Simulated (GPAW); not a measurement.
Records of electronic-structure calculations.

### A Pd chain with one atom pushed aside at constant bond length: a series of junctions

The cell holds 15 atoms: 15 Pd. Cell: a = 9.000 Å, b = 9.000 Å, c = 37.464 Å, α = 90.0°, β = 90.0°, γ = 90.0°. Regions: left lead, 7 atoms (7 Pd); channel, 1 atom (1 Pd); right lead, 7 atoms (7 Pd). Vacuum lies along a and b. The structure is stacked along c, and the current runs across the ab planes.

| Item | Value |
| --- | --- |
| method | GPAW LCAO, PAW setups; Landauer transmission from Green's functions with principal layers (ASE), zero bias |
| program | GPAW 26.7.0 |
| settings of one run | offset 0.3 Å, szp(dzp) basis, PBE, grid spacing 0.2 Å, smearing width 0.1 eV, energies (-2, 2, 0.05) eV, broadening 0.0001 eV, 9 k-points along the leads, period 12.5 Å, temperature 500 K, bias (0.1, 0.2, 0.5, 1, 1.5, 2) V |
| cost | 5 runs, 9.9 min in all on 1 thread of Arm Neoverse V2, shared host (the runs of this entry) |
| notes | The geometry was built from estimated bond lengths and not relaxed, so the numbers describe this model structure. The run had no spin polarisation, so a magnetic state, which chains and small molecules with open shells often have, wasn’t tested. The currents use the zero-bias T(E) throughout, which holds only while the bias is small against the distance to the nearest feature. Within about eight thermal energies of the Fermi level ln T(E) bends sharply from one computed energy to the next, or the lead’s channel count changes, so the thermal averages, above all the thermopower, rest on an interpolation that may be rough. |
| conductance, first and last member | 2.98 and 2.23 G₀ |
| largest and smallest | 2.98 and 2.23 G₀ |

As the sideways shift goes from 0.3 to 1.2 Å, the conductance goes from 2.98 to 2.23 G₀. The conductance falls at every step of the series.

[Hosts, paths, dates, database ids (printed as entryN), source tags and the programs' standing remarks are cut or masked in the printed files.]
